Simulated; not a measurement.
# Calculated records

**Simulated STM of Pb(511)**

The cell holds 10 atoms: 10 Pb. Cell: a = 3.500 Å, b = 9.261 Å, c = 25.574 Å, α = 90.0°, β = 90.0°, γ = 100.9°. Vacuum lies along c.

| Property | Result |
| --- | --- |
| method | plane-wave DFT, PBE-D3(BJ), built-in PAW; Tersoff-Hamann images (and 1 further level or step) |
| program | unnamed code |
| settings of one run | cutoff 420 eV, 18×8×1 k-mesh, Fermi-Dirac occupations, smearing width 0.05 eV, surface Pb(511), biases (-0.05, -0.4, -1.2, 0.05, 0.4, 1.2) V, heights (3.5) Å, PAW set soft 2 |
| cost | 4 runs, 6.5 min in all on 4 threads of Intel Xeon Platinum 8488C (Sapphire Rapids), shared host (the runs of this entry) |
| notes | The program’s warnings: xc potential rough in thin density. Windows of 0.1 eV or less hold few states of the mesh, so their images are sensitive to sampling. The in-plane cell was held at the value typed in, not relaxed. Spin-orbit coupling is left out, which matters for the bands of elements this heavy. |
| work function | 3.71 eV |
| filled states, sample bias -0.05 V, setpoint the mean density at 3.5 Å | corrugation 0.94 Å, highest over Pb |
| filled states, sample bias -0.4 V, setpoint the mean density at 3.5 Å | corrugation 1.1 Å, highest over Pb |
| filled states, sample bias -1.2 V, setpoint the mean density at 3.5 Å | corrugation 1.3 Å, highest over Pb |
| empty states, sample bias +0.05 V, setpoint the mean density at 3.5 Å | corrugation 1.1 Å, highest over Pb |
| empty states, sample bias +0.4 V, setpoint the mean density at 3.5 Å | corrugation 1.3 Å, highest over Pb |
| empty states, sample bias +1.2 V, setpoint the mean density at 3.5 Å | corrugation 1.3 Å, highest over Pb |

The bright spots lie over Pb in the filled states and over Pb in the empty states, with corrugations from 0.94 to 1.3 Å. Between 3 and 5 Å the density falls as exp(−2κz) with κ from 0.97 to 1.10 Å⁻¹, so the current drops by a factor of 7.0 to 9.0 per ångström.

[Hosts, paths, dates, database ids (printed as entryN), source tags and the programs' standing remarks are cut or masked in the printed files.]
